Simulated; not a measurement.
```cif
data_alau
_symmetry_space_group_name_H-M 'P 1'
_symmetry_Int_Tables_number 1
_cell_length_a 2.9187
_cell_length_b 2.9187
_cell_length_c 37.8296
_cell_angle_alpha 90.000
_cell_angle_beta 90.000
_cell_angle_gamma 120.000
_cell_volume 279.09
loop_
_atom_site_label
_atom_site_type_symbol
_atom_site_fract_x
_atom_site_fract_y
_atom_site_fract_z
_atom_site_occupancy
Au1 Au 0.00000 0.00000 0.15536 1
Al2 Al 0.33333 0.66667 0.20887 1
Al3 Al 0.66667 0.33333 0.26734 1
Au4 Au 0.00000 0.00000 0.32085 1
_calc_subject 'Au-Al-Al-Au stack of (111) layers: Migdal–Eliashberg transition temperature'
_calc_method 'DFT PBEsol, scalar-relativistic, plane waves, PAW; PAW set soft_1'
_calc_program 'unnamed code'
_calc_settings_of_one_run 'cutoff 420 eV, 12×12×1 k-mesh, Methfessel-Paxton occupations, smearing width 0.2 eV, 18×18×1 scattering mesh, 3×3×1 q-mesh, PAW set soft 1'
_calc_cost '9 runs, 23 min in all on 4 threads of Arm Neoverse V1, shared host (the runs of this entry)'
_calc_notes 'Values taken over the cell’s volume include its vacuum. The program’s warnings: symmetry narrowed by fft grid. No spin–orbit coupling, which matters for Au. The structure is a hand-built model. By the run’s own test λ is not converged in the fine mesh: it moves by 3 % between the two finest, and by up to 1865 % in the other runs. The run’s transport test calls it not converged in the mesh; ρ(300 K) moves by 4 % in the component that moves most. μ* is a typed number, phonons are harmonic, and spin fluctuations are left out; at μ* = 0.13 McMillan’s formula turns 1 % in λ into about 7.2 % in Tc.'
_calc_meshes 'q 3×3×1, k 12×12×1, scattering 18×18×1'
_calc_coupling_constant_lambda '0.413'
_calc_log_mean_phonon_energy_omega_log '10.6 meV'
_calc_allen_dynes_tc_at_mu_star_0p1 '0.626 K'
_calc_allen_dynes_tc_at_mu_star_0p13 '0.288 K'
_calc_anisotropic_eliashberg_tc_at_mu_star_0p1 '0.566 K'
_calc_anisotropic_eliashberg_tc_at_mu_star_0p13 '0.276 K'
```

[Logs are printed without paths, hosts, clocks, repeated set-up lines and the standing remarks that a program may print on its own settings, such as how far it seeks lower states.]

[Hosts, paths, dates, database ids (printed as entryN), source tags and the programs' standing remarks are cut or masked in the printed files.]
